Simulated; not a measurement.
Computed results, one entry a study.

```json
{"subject": "How Co(0001) screens a field", "lattice_ang": [[2.51, 0.0, 0.0], [1.255, 2.1737, 0.0], [0.0, 0.0, 28.178]], "atoms": [["Co", 0.6667, 0.6667, 0.3194], ["Co", 0.0, 0.0, 0.3916], ["Co", 0.6667, 0.6667, 0.4639], ["Co", 0.0, 0.0, 0.5361], ["Co", 0.6667, 0.6667, 0.6084], ["Co", 0.0, 0.0, 0.6806]], "method": "plane-wave DFT, PBE, built-in PAW (and 1 further level or step)", "program": "unnamed code", "settings_of_one_run": "cutoff 420 eV, 24×24×1 k-mesh, Fermi-Dirac occupations, smearing width 0.1 eV, collinear spin, metal Co, face 0001, 6 layers, starting moments 1.7 1.7 1.7 1.7 1.7 1.7 μB", "cost": "10 runs, 13 min in all on 4 threads of Intel Xeon Platinum 8559C (Emerald Rapids), shared host (the runs of this entry)", "notes": "The run is spin-polarised, with a total moment of 10.05 μB a cell (absolute 11.10). The program’s warnings: xc potential rough in thin density. The atoms are held at bulk positions with the tabulated experimental lattice constant.", "results": {"work_function": "4.98 eV", "image_plane_upper_face": "1.71 Å", "induced_electrons_on_the_upper_face_over_eps_0e": "-1.000", "equivalent_conductor_thickness_p_eps_0ae": "13.6 Å", "inner_field_over_outer_field": "-7.9e-4"}}
```

[Logs are printed without paths, hosts, clocks, repeated set-up lines and the standing remarks that a program may print on its own settings, such as how far it seeks lower states.]

[Hosts, paths, dates, database ids (printed as entryN), source tags and the programs' standing remarks are cut or masked in the printed files.]

[Maps of the electrostatic potential energy from the program leave out the sawtooth potential of an applied field or a dipole correction, so their vacuum need not be flat; planar profiles and work functions include it.]
